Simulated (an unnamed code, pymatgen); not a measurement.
## Indexing a powder pattern

The list is the powder pattern of one crystalline phase, taken with Cu Kα (mean) X-rays, λ = 1.54184 Å. It contains Sb, Sc and Na. Its calculated density is 3.85 g/cm³.

Calculated pattern (pymatgen): kinematic powder X-ray diffraction, neutral independent atoms without anomalous dispersion, Lorentz-polarisation factor of an unpolarised beam without monochromator, isotropic B of 0.57 Å² (Sb), 0.86 Å² (Sc) and 1.01 Å² (Na). Listed are the 25 strongest lines between 10° and 90°.

2θ in degrees (relative intensity): 13.363 (23), 19.611 (100), 26.166 (38), 26.913 (8.9), 27.397 (99), 29.490 (18), 37.341 (59), 37.888 (83), 38.782 (23), 42.521 (26), 46.628 (8.4), 46.931 (42), 49.169 (10), 51.897 (12), 53.837 (18), 54.930 (15), 55.474 (8.0), 60.817 (6.9), 61.451 (8.7), 65.662 (11), 67.710 (26), 68.788 (15), 74.160 (9.4), 80.976 (9.1), 86.101 (6.1)

**Task.** Index the lines, give the cell and say what the absences tell of the space group.

A cell with tetragonal axes accounts for every line: 1/d² = (h² + k²)/a² + l²/c². Least squares over the listed lines gives 1/a² = 0.043108 and 1/c² = 0.005695 Å⁻².

| 2θ (°) | 1/d² obs | hkl | 1/d² calc |
| --- | --- | --- | --- |
| 13.363 | 0.02278 | 002 | 0.02278 |
| 19.611 | 0.04880 | 101 | 0.04880 |
| 26.166 | 0.08622 | 110 | 0.08622 |
| 26.913 | 0.09112 | 004 | 0.09112 |
| 27.397 | 0.09436 | 103 | 0.09436 |
| 29.490 | 0.10900 | 112 | 0.10900 |
| 37.341 | 0.17243 | 200 | 0.17243 |
| 37.888 | 0.17734 | 114 | 0.17733 |
| 38.782 | 0.18548 | 105 | 0.18548 |
| 42.521 | 0.22124 | 211 | 0.22124 |
| 46.628 | 0.26355 | 204 | 0.26355 |
| 46.931 | 0.26679 | 213 | 0.26680 |
| 49.169 | 0.29123 | 116 | 0.29123 |
| 51.897 | 0.32215 | 107 | 0.32215 |

(The table shows the first 14 lines; the rest index alike.) Cell: a = 4.8164 Å, c = 13.2513 Å; volume 307.4 Å³.

All indices obey h+k+l=2n, so the lattice is body-centred (I). The space group sets no further condition on zones or rows. Absences alone leave I4, I-4, I4/m, I422, I4mm, I-4m2, I-42m and I4/mmm; intensities must choose among them.

The cell's mass is ρV/1.6605 = 713 u, which 2 × NaSc2Sb2 (356.42 u each) matches.

The pattern was computed from this structure, NaSc2Sb2, I4/mmm (no. 139):

```
site  atom    x    y       z
  4e    Sb  1/2  1/2  0.1304
  4d    Sc  1/2    0     1/4
  2a    Na    0    0       0
```

A made-up structure: cell and coordinates come from a PBE relaxation of a made-up starting structure.

What the underlying runs cost (NaSc2Sb2), all on 4 threads of Intel Xeon Platinum 8488C (Sapphire Rapids), shared host:

| program | run | level | atoms | k-mesh | cutoff | wall time |
| --- | --- | --- | --- | --- | --- | --- |
| pymatgen | X-ray powder pattern | – | – | – | – | 1.2 s |
| unnamed code | cell relaxation | PBE | 5 | 9×9×9 | 420 eV | 43 s |

[Logs are printed without paths, hosts, clocks, repeated set-up lines and the standing remarks that a program may print on its own settings, such as how far it seeks lower states.]

[A formula made up here can match a known compound.]
